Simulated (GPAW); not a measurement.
## Re chain with one bond drawn out by 0.6 Å: current against bias, fitted and tested on a withheld row

System: Re chain with one bond drawn out by 0.6 Å, 14 Re in the cell. Cell as run: a = 9.000, b = 9.000, c = 32.100 Å, angles 90.0, 90.0, 90.0°, 14 atoms.

Method: GPAW LCAO, PAW setups; Landauer transmission from Green's functions with principal layers (ASE), zero bias; GPAW LCAO, PAW setups; Landauer transmission from Green's functions with principal layers (ASE), zero bias (GPAW 26.7.0). Settings shared by all rows: szp(dzp) basis, LDA, grid spacing 0.2 Å, smearing width 0.1 eV, energies (-2, 2, 0.05) eV, broadening 0.0001 eV, 1×1×3 SCF mesh, 10 k-points along the leads, period 11.25 Å, temperature 300 K, stretch 0.6 Å. The geometry was built from estimated bond lengths and not relaxed, so the numbers describe this model structure. The run had no spin polarisation, so a magnetic state, which chains and small molecules with open shells often have, wasn't tested. Spin-orbit coupling is left out, which matters for the heavy atoms here. The currents use the zero-bias T(E) throughout, which holds only while the bias is small against the distance to the nearest feature.

Current through one cell, from the zero-bias transmission. not self-consistent under bias; the bias window is split evenly.

Computed values, one withheld:

```tsv
bias (V)	current (μA)
0.1	24.9
0.2	49.9
0.5	?
1	241.3
1.5	348.5
2	446.5
```

**Question.** What current should the row at bias = 0.5 V hold? Fit a suitable law to the other rows.

**Law.** With a transmission fixed at zero bias and a window split evenly, the current is odd in the bias: the first term is the conductance and the next ones follow the change of the transmission across the window. In symbols, I = c1 V + c3 V³ + c5 V⁵, with current in μA.

**Fit.** Least squares on 5 rows gives c1 = 249.895, c3 = -9.2685 and c5 = 0.65173.

```tsv
bias (V)	computed	fit	computed − fit
0.1	24.9	24.98	-0.08
0.2	49.9	49.91	-0.01
1	241.3	241.28	0.02
1.5	348.5	348.51	-0.01
2	446.5	446.50	0.00
```

In this fit the linear term is a conductance of 3.23 G₀ (G₀ = 77.48 μS).

**Prediction.** At bias = 0.5 V the law predicts 123.81 μA. The computed value is 124.0 μA, 0.19 above the prediction (0.2 % of it). The row lies between fitted rows, so this is an interpolation. The miss is 5.1 times the rms residual of the fit, 0.04.

Measured cost: 88 s on 1 thread of Intel Xeon Platinum 8488C (Sapphire Rapids), shared host (GPAW, transmission, LDA, LCAO, Re, 14 atoms, k-mesh 1×1×3, basis szp(dzp), transverse mesh 1×1).

[Logs are printed without paths, hosts, clocks, repeated set-up lines and the standing remarks that a program may print on its own settings, such as how far it seeks lower states.]

[Hosts, paths, dates, database ids (printed as entryN), source tags and the programs' standing remarks are cut or masked in the printed files.]
